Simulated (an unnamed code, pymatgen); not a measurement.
# An unknown phase: cell and symmetry from its lines

A single-phase powder gives the lines below with neutrons of λ = 1.622 Å. It contains Y and Ti. Its calculated density is 4.29 g/cm³.

Calculated pattern (pymatgen): kinematic powder neutron diffraction, constant wavelength, bound coherent scattering lengths of natural elements, Lorentz factor 1/(sin² θ cos θ), nuclear scattering alone, isotropic B of 0.88 Å² (Y) and 1.04 Å² (Ti). Listed are lines of intensity 1 or more between 5° and 80°, the first 20.

| 2θ (°) | d (Å) | I |
| --- | --- | --- |
| 16.458 | 5.6661 | 8.5 |
| 21.972 | 4.2557 | 100.0 |
| 28.410 | 3.3049 | 91.4 |
| 32.015 | 2.9409 | 23.2 |
| 32.283 | 2.9172 | 17.1 |
| 33.269 | 2.8330 | 15.3 |
| 40.007 | 2.3708 | 2.5 |
| 40.831 | 2.3250 | 2.6 |
| 41.371 | 2.2959 | 3.8 |
| 44.808 | 2.1279 | 2.3 |
| 46.987 | 2.0344 | 3.0 |
| 47.037 | 2.0324 | 14.2 |
| 50.120 | 1.9147 | 1.9 |
| 50.859 | 1.8887 | 2.5 |
| 50.949 | 1.8856 | 58.5 |
| 52.444 | 1.8354 | 36.3 |
| 52.982 | 1.8182 | 40.2 |
| 54.087 | 1.7837 | 12.0 |
| 56.511 | 1.7131 | 8.2 |
| 58.158 | 1.6687 | 11.1 |

Find the lattice, the cell and the symmetry.

The lines index on orthorhombic axes, where 1/d² = h²/a² + k²/b² + l²/c². Least squares over the listed lines gives 1/a² = 0.047428, 1/b² = 0.007787 and 1/c² = 0.060405 Å⁻².

| 2θ (°) | 1/d² obs | hkl | 1/d² calc |
| --- | --- | --- | --- |
| 16.458 | 0.03115 | 020 | 0.03115 |
| 21.972 | 0.05522 | 110 | 0.05521 |
| 28.410 | 0.09155 | 021 | 0.09155 |
| 32.015 | 0.11562 | 111 | 0.11562 |
| 32.283 | 0.11751 | 130 | 0.11751 |
| 33.269 | 0.12459 | 040 | 0.12459 |
| 40.007 | 0.17791 | 131 | 0.17792 |
| 40.831 | 0.18500 | 041 | 0.18500 |
| 41.371 | 0.18971 | 200 | 0.18971 |
| 44.808 | 0.22086 | 220 | 0.22086 |
| 46.987 | 0.24162 | 002 | 0.24162 |
| 47.037 | 0.24210 | 150 | 0.24211 |
| 50.120 | 0.27277 | 022 | 0.27277 |
| 50.859 | 0.28034 | 060 | 0.28034 |
| 50.949 | 0.28127 | 221 | 0.28126 |
| 52.444 | 0.29683 | 112 | 0.29684 |
| 52.982 | 0.30251 | 151 | 0.30251 |
| 54.087 | 0.31430 | 240 | 0.31430 |
| 56.511 | 0.34074 | 061 | 0.34074 |
| 58.158 | 0.35914 | 132 | 0.35913 |

Cell: a = 4.5918 Å, b = 11.3321 Å, c = 4.0688 Å; volume 211.7 Å³. The axes may be named in another order, which changes the symbols below.

All indices obey h+k=2n, so the lattice is C-centred (C). Further conditions: h0l: l=2n (conditions on zones mark glide planes, those on rows screw axes). Absences alone leave Cmc2_1, C2cm and Cmcm; intensities must choose among them.

The cell's mass is ρV/1.6605 = 547 u, which 4 × YTi (136.77 u each) matches.

The structure behind the pattern is YTi in Cmcm (no. 63):

| site | atom | x | y | z |
| --- | --- | --- | --- | --- |
| 4c | Y | 1/2 | 0.3705 | 3/4 |
| 4c | Ti | 1/2 | 0.0704 | 3/4 |

A made-up structure: cell and coordinates come from a r2SCAN relaxation of a made-up starting structure.

What the underlying runs cost (YTi), all on 4 threads of AMD EPYC 7B13 (Zen 3), shared host:

| program | run | level | atoms | k-mesh | cutoff | wall time |
| --- | --- | --- | --- | --- | --- | --- |
| pymatgen | neutron powder pattern | – | – | – | – | 1.3 s |
| unnamed code | cell relaxation | r2SCAN | 4 | 7×7×7 | 500 eV | 35 s |

[A formula made up here can match a known compound.]
